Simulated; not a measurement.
# From contact to tunnelling in a linear Ru chain

Aim: how does the conductance of a linear Ru chain fall as one bond is opened?

Main program and level: unnamed code; DFT LDA, plane waves, PAW; relaxation of a chain's period, in the first sound run; inputs show where later runs differ.

**1. Set-up**

The cell holds 1 atom: 1 Ru. Cell: a = 7.500 Å, b = 7.500 Å, c = 2.716 Å, α = 90.0°, β = 90.0°, γ = 90.0°. Vacuum lies along a and b. The structure's axis is c.

**2. Relaxing the period**

Band widths follow the bond lengths, so the chain is relaxed first. The atoms and the third cell vector are free; the box across stays fixed as vacuum. Moments are seeded so that a magnetic state can form if it lies lower. A Fermi-Dirac smearing is set since the result may be a metal. The pressure printed is a third of the stress's trace over the whole box, vacuum included; only the stress along the axis is relaxed.

input.yaml

```yaml
crystal:
  lattice:
    - [7.5, 0.0, 0.0]
    - [0.0, 7.5, 0.0]
    - [0.0, 0.0, 2.7156]
  atoms:
    - { symbol: Ru, position: [0.5, 0.5, 0.0], spin: 2.0 }
magnetization:
  spin_polarized: true
kpoints:
  mp_grid: { grid: [1, 1, 30] }
scf:
  occupations: { method: fermi_dirac, width: 0.05 }
hamiltonian:
  xc: lda
relax:
  cell: { fix: [a, b, alpha, beta, gamma] }
  max_steps: 60
```

Run with:

```sh
$ dft run input.yaml --threads 4 --pin off --max-ram 8192MiB --backend cpu --events-out ev --progress --plain --runs-dir out
```

Numbers of over 12 decimals in the logs are rounded to 6 here.

The program printed:

```text
Engine: dft, x86_64-unknown-linux-gnu
Pseudopotentials: kind: paw
Pseudopotential: Ru, paw, valence charge 16, recommended cutoff 420 eV (normal), Ru.paw
Functional definition: SPW92
  exchange = slater_x
  correlation = pw_c
Crystal: 1 atoms, lattice volume = 152.752 Å³
Basis set: ecut = 420 eV, 3033 PW (Γ)
Bands: 13, of which v1, the nominal top of the filled ones, is band 8 counted from 1 (7 counted from 0)
Symmetry: 16 space group operations
Space group: P4/mmm (ITA 123), of the structure as read, at distance tolerance 5.3e-5 Å
Magnetic group: BNS 123.339 (UNI 999), of the structure as read, at distance tolerance 5.3e-5 Å
k-points: 16 of 30
Non-local potential: Ru, projectors of the file, l = 0: 3, l = 1: 2, l = 2: 2, l = 3: 1
PAW form: soft (Blöchl's): semilocal exchange-correlation on the pseudo side does not see the compensation charge
PAW frozen core: Ru, regenerated for the run's functional, and the local potential with it (the file was generated under x = pbe(κ = 0.804, μ = 0.219515), c = pbe(β = 0.066725))
PAW one-centre angular grid: Ru, 590 points (default); XC on 64 Gauss nodes
Initial density: superposition of atomic densities (neutral atoms: chi_scale 0, normalization atom)
Starting moments: Σ|m| = 2 μB on 1 of 1 site
Initial wavefunctions: pseudopotential atomic-orbital guess
Functional: x = slater, c = lda
iter 1 solved again at ethr=2.51e-3 eV; its pass at ethr=3.10e-3 eV (dr2=4.02e-1 eV) is discarded
SCF iter   1: F=—  HF=-5752.196493 eV  |F-HF|=—  |Δ(HF+E_count)|=         —  Δρ=1.33e-2 (↑1.02e-2 ↓1.33e-2)  dr2=4.10e-1  dr2_m=1.13e-1  M=2.146 μB ∫|m|=2.146 μB  β_m=0.30  ethr=2.51e-3  ⟨swp⟩=1.0  Hψ=2782  notcnv=0
Mixer restart at iter 1: flushing history
preconditioner: auto → LDOS  [metal: Δε(μ)=0.025 eV  Ē_g=4.819 eV  σ=0.050 eV  W_gap=0.12  n_scr=12 (ndim 8)  ℏωp=8.5 eV  f_vac=0.662  D(μ)=5.03/eV (n_scr^D=26)]
spin=Collinear: LDOS preconditioning applied to the charge; magnetization (m = ρ↑ − ρ↓) channel mixes plain (no charge-response kernel on spin).
SCF iter   2: F=—  HF=-5752.093493 eV  |F-HF|=—  |Δ(HF+E_count)|=   1.03e-1  Δρ=8.97e-3 (↑6.45e-3 ↓8.97e-3)  dr2=1.67e-1  dr2_m=5.19e-2  M=2.187 μB ∫|m|=2.187 μB  β_m=0.57  ethr=2.51e-3  ⟨swp⟩=1.5  Hψ=437  notcnv=0
SCF iter   3: F=—  HF=-5752.126745 eV  |F-HF|=—  |Δ(HF+E_count)|=         —  Δρ=1.14e-2 (↑1.14e-2 ↓9.95e-3)  dr2=2.46e-2  dr2_m=1.50e-1  M=2.845 μB ∫|m|=2.845 μB  β_m=0.57  ethr=1.04e-3  ⟨swp⟩=2.1  Hψ=725  notcnv=0
Mixer restart at iter 3: flushing history
SCF iter   4: F=—  HF=-5752.124639 eV  |F-HF|=—  |Δ(HF+E_count)|=   2.11e-3  Δρ=7.19e-3 (↑7.19e-3 ↓6.61e-3)  dr2=7.77e-3  dr2_m=6.31e-2  M=2.995 μB ∫|m|=2.995 μB  β_m=0.79  ethr=1.54e-4  ⟨swp⟩=2.8  Hψ=824  notcnv=0
SCF iter   5: F=—  HF=-5752.125377 eV  |F-HF|=—  |Δ(HF+E_count)|=   7.38e-4  Δρ=1.73e-3 (↑1.29e-3 ↓1.73e-3)  dr2=1.13e-3  dr2_m=3.00e-3  M=3.134 μB ∫|m|=3.134 μB  β_m=0.73  ethr=4.86e-5  ⟨swp⟩=2.0  Hψ=872  notcnv=0  defer=2
SCF iter   6: F=—  HF=-5752.124714 eV  |F-HF|=—  |Δ(HF+E_count)|=   6.63e-4  Δρ=3.38e-4 (↑3.01e-4 ↓3.38e-4)  dr2=5.08e-5  dr2_m=1.35e-4  M=3.123 μB ∫|m|=3.123 μB  β_m=0.86  ethr=7.03e-6  ⟨swp⟩=2.3  Hψ=693  notcnv=0  defer=2
SCF iter   7: F=—  HF=-5752.124762 eV  |F-HF|=—  |Δ(HF+E_count)|=   4.83e-5  Δρ=1.58e-4 (↑1.58e-4 ↓1.39e-4)  dr2=6.79e-6  dr2_m=2.87e-5  M=3.118 μB ∫|m|=3.118 μB  β_m=0.88  ethr=3.18e-7  ⟨swp⟩=2.6  Hψ=674  notcnv=0  defer=2
SCF iter   8: F=—  HF=-5752.124763 eV  |F-HF|=—  |Δ(HF+E_count)|=   1.17e-6  Δρ=2.60e-5 (↑1.15e-5 ↓2.60e-5)  dr2=4.59e-7  dr2_m=3.55e-7  M=3.119 μB ∫|m|=3.119 μB  β_m=0.94  ethr=4.25e-8  ⟨swp⟩=2.7  Hψ=684  notcnv=0  defer=2
SCF iter   9: F=—  HF=-5752.124764 eV  |F-HF|=—  |Δ(HF+E_count)|=   2.65e-7  Δρ=6.37e-6 (↑3.23e-6 ↓6.37e-6)  dr2=9.47e-8  dr2_m=1.53e-8  M=3.119 μB ∫|m|=3.119 μB  β_m=0.88  ethr=2.87e-9  ⟨swp⟩=2.4  Hψ=667  notcnv=0  defer=2
SCF iter  10: F=-5752.124764 eV  HF=-5752.124764 eV  |F-HF|=1.52e-8  |Δ(HF+E_count)|=   1.88e-9  Δρ=2.38e-6 (↑1.43e-6 ↓2.38e-6)  dr2=1.93e-8  dr2_m=1.93e-9  M=3.119 μB ∫|m|=3.119 μB  ethr=5.92e-10  ⟨swp⟩=2.3  Hψ=1431  notcnv=0
SCF 1 converged in 10 iterations: F = -5752.124764 eV  dr2 = 1.93e-8
  greatest PAW one-centre occupation: 1.002 electrons in one spin orbital (limit 2), on the Ru atom at site 0 (counted from 0), in its partial waves of l = 0
relax step   1: F+E_penalty+E_count = -5752.12476366 eV  Δ(F+E_penalty+E_count) = +0.000e0 eV  max|allowed force component| = 0.000e0 eV/Å  Δτ_max = 0.0000 Å  P = -2.045 GPa  Ω = 152.752 Å³  fix = [a, b, alpha, beta, gamma]  reactions: a -0.175, b -0.175 GPa  (10 SCF iters, dr2 threshold 1.00e-7 eV, accepted)
Crystal: 1 atoms, lattice volume = 145.306 Å³
Basis set: ecut = 420 eV, 2857 PW (Γ)
Initial density: handed on by an earlier stage of this run
Starting moments: Σ|m| = 2 μB on 1 of 1 site; this step starts from the density that it was given
Initial wavefunctions: those handed on with the density
iter 1 solved again at ethr=3.76e-4 eV; its pass at ethr=3.10e-3 eV (dr2=6.01e-2 eV) is discarded
SCF iter   1: F=—  HF=-5752.520135 eV  |F-HF|=—  |Δ(HF+E_count)|=         —  Δρ=1.65e-2 (↑1.65e-2 ↓1.10e-2)  dr2=6.03e-2  dr2_m=2.34e-1  M=2.332 μB ∫|m|=2.332 μB  β_m=0.30  ethr=3.76e-4  ⟨swp⟩=1.0  Hψ=3019  notcnv=0
preconditioner: auto → LDOS  [metal: Δε(μ)=0.030 eV  Ē_g=5.158 eV  σ=0.050 eV  W_gap=0.14  n_scr=20 (ndim 8)  ℏωp=8.7 eV  f_vac=0.675  D(μ)=3.83/eV (n_scr^D=20)]
spin=Collinear: LDOS preconditioning applied to the charge; magnetization (m = ρ↑ − ρ↓) channel mixes plain (no charge-response kernel on spin).
SCF iter   2: F=—  HF=-5752.487460 eV  |F-HF|=—  |Δ(HF+E_count)|=   3.27e-2  Δρ=1.19e-2 (↑1.19e-2 ↓8.65e-3)  dr2=2.31e-2  dr2_m=1.32e-1  M=2.286 μB ∫|m|=2.287 μB  β_m=0.65  ethr=3.76e-4  ⟨swp⟩=1.7  Hψ=499  notcnv=0
SCF iter   3: F=—  HF=-5752.466574 eV  |F-HF|=—  |Δ(HF+E_count)|=   2.09e-2  Δρ=2.86e-3 (↑2.86e-3 ↓2.47e-3)  dr2=1.32e-3  dr2_m=8.65e-3  M=2.029 μB ∫|m|=2.029 μB  β_m=0.82  ethr=1.45e-4  ⟨swp⟩=2.7  Hψ=819  notcnv=0
SCF iter   4: F=—  HF=-5752.472066 eV  |F-HF|=—  |Δ(HF+E_count)|=   5.49e-3  Δρ=1.38e-3 (↑1.32e-3 ↓1.38e-3)  dr2=2.61e-4  dr2_m=2.25e-3  M=1.852 μB ∫|m|=1.853 μB  β_m=0.91  ethr=8.24e-6  ⟨swp⟩=2.0  Hψ=762  notcnv=0
SCF iter   5: F=—  HF=-5752.473291 eV  |F-HF|=—  |Δ(HF+E_count)|=   1.22e-3  Δρ=5.24e-4 (↑3.94e-4 ↓5.24e-4)  dr2=9.27e-5  dr2_m=2.41e-4  M=1.692 μB ∫|m|=1.693 μB  β_m=0.92  ethr=1.63e-6  ⟨swp⟩=2.9  Hψ=862  notcnv=0
[...]
relax step   4: F+E_penalty+E_count = -5753.28857226 eV  Δ(F+E_penalty+E_count) = -3.773e-1 eV  max|allowed force component| = 0.000e0 eV/Å  Δτ_max = 0.0000 Å  P = -2.454 GPa  Ω = 130.468 Å³  energy of the carried Pulay correction = +3.073e-4 eV  fix = [a, b, alpha, beta, gamma]  reactions: a -0.186, b -0.186 GPa  (8 SCF iters, dr2 threshold 1.00e-7 eV, accepted)
[...]
relax step   5: F+E_penalty+E_count = -5753.52346895 eV  Δ(F+E_penalty+E_count) = -2.349e-1 eV  max|allowed force component| = 0.000e0 eV/Å  Δτ_max = 0.0000 Å  P = -1.121 GPa  Ω = 123.021 Å³  energy of the carried Pulay correction = +4.181e-4 eV  fix = [a, b, alpha, beta, gamma]  reactions: a -0.188, b -0.188 GPa  (18 SCF iters, dr2 threshold 1.00e-7 eV, accepted)
[...]
relax step   6: F+E_penalty+E_count = -5753.53589030 eV  Δ(F+E_penalty+E_count) = -1.242e-2 eV  max|allowed force component| = 0.000e0 eV/Å  Δτ_max = 0.0000 Å  P = +0.707 GPa  Ω = 118.442 Å³  energy of the carried Pulay correction = +4.886e-4 eV  fix = [a, b, alpha, beta, gamma]  reactions: a -0.191, b -0.191 GPa  (10 SCF iters, dr2 threshold 1.00e-7 eV, accepted)
[...]
relax step   7: F+E_penalty+E_count = -5753.54973828 eV  Δ(F+E_penalty+E_count) = -1.385e-2 eV  max|allowed force component| = 0.000e0 eV/Å  Δτ_max = 0.0000 Å  P = -0.221 GPa  Ω = 120.529 Å³  energy of the carried Pulay correction = +4.563e-4 eV  fix = [a, b, alpha, beta, gamma]  reactions: a -0.190, b -0.190 GPa  (11 SCF iters, dr2 threshold 1.00e-7 eV, accepted)
[...]
relax step   8: F+E_penalty+E_count = -5753.54994793 eV  Δ(F+E_penalty+E_count) = -2.096e-4 eV  max|allowed force component| = 0.000e0 eV/Å  Δτ_max = 0.0000 Å  P = -0.123 GPa  Ω = 120.289 Å³  energy of the carried Pulay correction = +4.600e-4 eV  fix = [a, b, alpha, beta, gamma]  reactions: a -0.190, b -0.190 GPa  (6 SCF iters, dr2 threshold 1.00e-7 eV, accepted)
Initial wavefunctions: pseudopotential atomic-orbital guess (no wavefunctions were taken with the density)
iter 1 solved again at ethr=1.46e-7 eV; its pass at ethr=3.10e-3 eV (dr2=2.33e-5 eV) is discarded
SCF iter   1: F=—  HF=-5753.549252 eV  |F-HF|=—  |Δ(HF+E_count)|=         —  Δρ=8.31e-5 (↑8.31e-5 ↓8.31e-5)  dr2=5.89e-6  dr2_m=1.00e-11  M=0.000 μB ∫|m|=0.000 μB  β_m=0.65  ethr=1.46e-7  ⟨swp⟩=3.7  Hψ=3690  notcnv=0
preconditioner: auto → Resta (q_TF=auto, 1.949 Å⁻¹)  ε∞=2.9  [insulator: Δε(μ)=0.153 eV  Ē_g=6.940 eV  σ=0.050 eV  W_gap=0.64  n_scr=20 (ndim 8)  ℏωp=9.6 eV  f_vac=0.680  D(μ)=2.05/eV (n_scr^D=12)  ε∞_Penn≈2.9  vacuum switching on, ρ_ref=3.5e-3 e/Å³]
spin=Collinear: Resta preconditioning applied to the charge; magnetization (m = ρ↑ − ρ↓) channel mixes plain (no charge-response kernel on spin).
SCF iter   2: F=—  HF=-5753.549251 eV  |F-HF|=—  |Δ(HF+E_count)|=   1.36e-6  Δρ=2.89e-5 (↑2.89e-5 ↓2.88e-5)  dr2=1.32e-6  dr2_m=6.56e-12  M=0.000 μB ∫|m|=0.000 μB  β_m=0.46  ethr=3.68e-8  ⟨swp⟩=3.0  Hψ=715  notcnv=0
SCF iter   3: F=—  HF=-5753.549251 eV  |F-HF|=—  |Δ(HF+E_count)|=   6.99e-7  Δρ=1.86e-5 (↑1.86e-5 ↓1.85e-5)  dr2=2.48e-7  dr2_m=4.17e-12  M=0.000 μB ∫|m|=0.000 μB  β_m=0.68  ethr=8.26e-9  ⟨swp⟩=2.2  Hψ=555  notcnv=0
SCF iter   4: F=—  HF=-5753.549252 eV  |F-HF|=—  |Δ(HF+E_count)|=   1.07e-6  Δρ=3.15e-6 (↑3.15e-6 ↓3.09e-6)  dr2=6.27e-8  dr2_m=1.53e-12  M=0.000 μB ∫|m|=0.000 μB  β_m=0.84  ethr=1.55e-9  ⟨swp⟩=2.1  Hψ=556  notcnv=0
SCF iter   5: F=—  HF=-5753.549253 eV  |F-HF|=—  |Δ(HF+E_count)|=   2.26e-7  Δρ=7.32e-7 (↑7.32e-7 ↓7.13e-7)  dr2=5.22e-9  dr2_m=1.55e-13  M=0.000 μB ∫|m|=0.000 μB  β_m=0.92  ethr=3.92e-10  ⟨swp⟩=2.5  Hψ=649  notcnv=0
SCF iter   6: F=—  HF=-5753.549253 eV  |F-HF|=—  |Δ(HF+E_count)|=   8.10e-9  Δρ=2.20e-7 (↑2.15e-7 ↓2.20e-7)  dr2=2.65e-10  dr2_m=1.11e-14  M=0.000 μB ∫|m|=0.000 μB  β_m=0.96  ethr=3.26e-11  ⟨swp⟩=2.6  Hψ=689  notcnv=0
SCF iter   7: F=—  HF=-5753.549253 eV  |F-HF|=—  |Δ(HF+E_count)|=  8.00e-10  Δρ=3.91e-8 (↑3.49e-8 ↓3.91e-8)  dr2=5.55e-12  dr2_m=9.90e-15  M=0.000 μB ∫|m|=0.000 μB  β_m=0.98  ethr=1.66e-12  ⟨swp⟩=2.6  Hψ=702  notcnv=0
SCF iter   8: F=-5753.549253 eV  HF=-5753.549253 eV  |F-HF|=3.64e-12  |Δ(HF+E_count)|=  4.00e-11  Δρ=6.33e-9 (↑4.79e-9 ↓6.33e-9)  dr2=1.79e-13  dr2_m=1.07e-15  M=0.000 μB ∫|m|=0.000 μB  ethr=1.00e-12  ⟨swp⟩=4.4  Hψ=1647  notcnv=0
the starting moments were not kept: the SCF closed with an absolute magnetisation of 1.7e-7 μB, where they sum to 2 μB in size (1 site). That is at most 0.1 of that sum. Measured as dr2_m measures the in/out step, that magnetisation stands 1.8e-14 eV from none, at or under the dr2_threshold of 1.0e-11 eV: it is no larger than a step whose dr2_m would equal this threshold.
SCF 9 converged in 8 iterations: F = -5753.549253 eV  dr2 = 1.79e-13
relax step   9: F+E_penalty+E_count = -5753.54925254 eV  Δ(F+E_penalty+E_count) = +6.954e-4 eV  max|allowed force component| = 0.000e0 eV/Å  Δτ_max = 0.0000 Å  P = -0.122 GPa  Ω = 120.289 Å³  fix = [a, b, alpha, beta, gamma]  reactions: a -0.189, b -0.189 GPa  stress off target by 1.04e-2 GPa on what of the cell is left free  SCF on the basis re-selected at this cell (its energy is not comparable with the rows above)  (8 SCF iters)
basis re-selected at this cell: Δ(F+E_penalty+E_count) = +6.954e-4 eV, ΔP = +0.001 GPa vs the last step (what re-selecting the basis moved, of the pressure what is left beyond the Pulay correction that the steps carried, after the strain that the cell walked since its last selection, with what the two solves' SCF thresholds leave and, on support functions, any second-order correction that the steps lacked; it is no measure of the basis error at this ecutwfc). The dense FFT grid was sized anew with the basis: this SCF ran on 54×54×15 points, the steps before it on 54×54×20, so part of this shift can come from that change (see relax.cell in the input reference). [rest of the remark cut]
SCF converged after 8 iterations
Magnetization: 0.0000 μB (8.0000 up, 8.0000 down)
Absolute magnetization: 0.0000 μB (∫|ρ↑−ρ↓|, with the PAW one-centre terms)
Spin contamination: 0.0000 ħ² per cell (⟨S²⟩ above its minimum at these occupations)
Per-site moments (μB) at R_I (Å): [(1.2409327843787268e-7, 0.882120)]
Free energy (F): -5753.549253 eV
Harris-Foulkes:  -5753.549253 eV  (|F-HF|=3.64e-12)
Internal energy: -5753.531217 eV  (E = F + TS)
E sigma→0 (E₀):  -5753.540235 eV
Entropy (-TS):   -0.018036 eV (-18.036 meV/atom)
Fermi energy:    -2.192628 eV
--- Per-component energies (eV) ---
  E_band       = -450.676450
  E_kinetic    = 516.136834
  E_local      = -4739.995116  (includes V_loc(G=0)·N_el)
  E_nonlocal   = 354.408693
  E_hartree    = 1940.383119
  E_xc         = -185.184181
  E_vxc        = -233.221743  (∫ρ·V_xc dr)
  E_paw        = -3343.955163  (= ΣΔE_a)
  E_vpaw       = -228.771103  (= ΣTr[D̂ρ^β])
  E_aug_tail   = -0.000228  (compensation charges beyond the density's cutoff)
  E_ewald      = -295.896859
  E_core_change = 0.571685  (= ΣΔE_core)
  E_smearing   = -0.018036  (= −TS)
  E_closure    = -0.000000  (closes the sum)
  Σ components = -5753.549253   (vs F -5753.549253, Δ=0.00e0)
--- Forces (eV/Å), atoms counted from 1 ---
  atom   1  Ru     0.00000000     0.00000000     0.00000000
  max |Σ_I F_I| component: 1.26e-29 eV/Å
--- Stress (GPa, compression-positive) ---
       -0.188735       0.000000      -0.000000
        0.000000      -0.188735       0.000000
       -0.000000       0.000000       0.010439
  P = ⅓ Tr σ = -0.1223 GPa (-1.223 kbar)
--- Relaxed structure (8 steps of the walk, 8 accepted, 1 SCFs on fresh bases) ---
  F+E_penalty+E_count = -5753.54925254 eV   max|allowed force component| = 0.000e0 eV/Å   (the final SCF, on the basis selected at the relaxed cell)
  cell:  # Å, volume = 120.2891 Å³
    - [7.5, 0, 0]
    - [0, 7.5, 0]
    - [0, 0, 2.138473]
  atoms:
    - { symbol: Ru, position: [0.5, 0.5, 0] }
```

Wall time 6.1 s (4 threads of Intel Xeon 6975P-C (Granite Rapids), shared host); peak memory 0.56 GiB.

Relaxation path:

```
step  energy less that of the first step (eV)  largest force component (eV/Å)  pressure (GPa)  volume (Å³)
   1                                   0.0000                          0.0000           -2.05       152.75
   2                                  -0.3487                          0.0000           -3.27       145.31
   3                                  -0.7865                          0.0000           -3.15       137.86
   4                                  -1.1638                          0.0000           -2.45       130.47
   5                                  -1.3987                          0.0000           -1.12       123.02
   6                                  -1.4111                          0.0000            0.71       118.44
   7                                  -1.4250                          0.0000           -0.22       120.53
   8                                  -1.4252                          0.0000           -0.12       120.29
  9*                                  -1.4245                          0.0000           -0.12       120.29
```

Relaxation steps marked * repeat the geometry before them on a plane-wave basis chosen anew for their cell, so energy and pressure can jump there.

```
cell as run  before  after   change
      c (Å)   2.716  2.138  -21.3 %
```

The relaxed structure:

```
Ru
1.0
     7.50000    0.00000    0.00000
     0.00000    7.50000    0.00000
     0.00000    0.00000    2.13847
Ru
1
Direct
  0.50000 0.50000 0.00000
```

Numbers from this step:

```
energy at zero smearing    : -5753.5402 eV
cell length along the wire : 2.138 Å
```

The cell's length comes to 2.138 Å with no moment. That is -21 % against the start, more than a small adjustment.

The cell shrank by 21.3 % in its periodic edges.

(Part 1 of 4 ends here.)

[Logs are printed without paths, hosts, clocks, repeated set-up lines and the standing remarks that a program may print on its own settings, such as how far it seeks lower states.]

[Hosts, paths, dates, database ids (printed as entryN), source tags and the programs' standing remarks are cut or masked in the printed files.]
